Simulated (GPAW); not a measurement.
Records of electronic-structure calculations.

**C K ELNES/XANES of rock-salt (TiC)₁₋ₓ(ZrC)ₓ at x = 0 from DFT**

The structure is cubic, space group Fm-3m (No. 225). The conventional cell has a = 4.328 Å, b = 4.328 Å, c = 4.328 Å, α = 90.00°, β = 90.00°, γ = 90.00°. Nearest to Ti lie 6 C at 2.16 Å. C has 6 Ti at 2.16 Å nearest. 16-atom rock-salt cell, 0 of 8 Ti sites taken by Zr at random, lattice constants typed for the ends and interpolated (Vegard). Farther neighbours are not listed.

| Quantity | Value |
| --- | --- |
| method | X-ray absorption from dipole matrix elements to empty bands, plane-wave PAW PBE (and 1 further level or step) |
| program | GPAW 26.7.0 |
| settings of one run | absorber element C, edge K, core hole XCH, cutoff 500 eV, 4×4×4 k-mesh, smearing width 0.1 eV, charge keyword -1 e, hole distance 6.121 Å, k mesh spectrum 6×6×6, empty bands 125, core width tabulated 0.0868 eV |
| cost | 5 runs, 8.6 min in all on 4 MPI ranks of Arm Neoverse V1, shared host (the runs of this entry) |
| absorber and edge | C K, atom 2 of the ground-state input (counted from 1) |
| surroundings | 6 Ti at 2.16 Å (octahedral) |
| highest intensity below 16 eV | 3.0 eV above the zero, height 2.70 |
| photon energy of the zero, with the added terms | 281.3 eV (raw 288.0 eV; uncertain by a few eV) |

The C K edge of atom 2, with 6 Ti at 2.16 Å (octahedral), has its highest intensity of the first 16 eV at 3.0 eV above the zero, near 284 eV in photon energy (uncertain by a few eV), 2.7 times the mean level of the first 20 eV (Gaussian full width 0.9 eV up to 4 eV, rising linearly to 3.5 eV at 25 eV). The holes are only 6.1 Å apart, so the shape is probably not converged with cell size; no larger cell was run here.

[Hosts, paths, dates, database ids (printed as entryN), source tags and the programs' standing remarks are cut or masked in the printed files.]

[Lists of maxima count a maximum above −3 eV only where it reaches 4 % of the highest in the window and stands out from its surroundings by 2 % of it (1.5 % where it reaches 55 %); shoulders and weaker maxima are passed over, and of the rest the first, up to two pre-edge ones and the few strongest are named.]
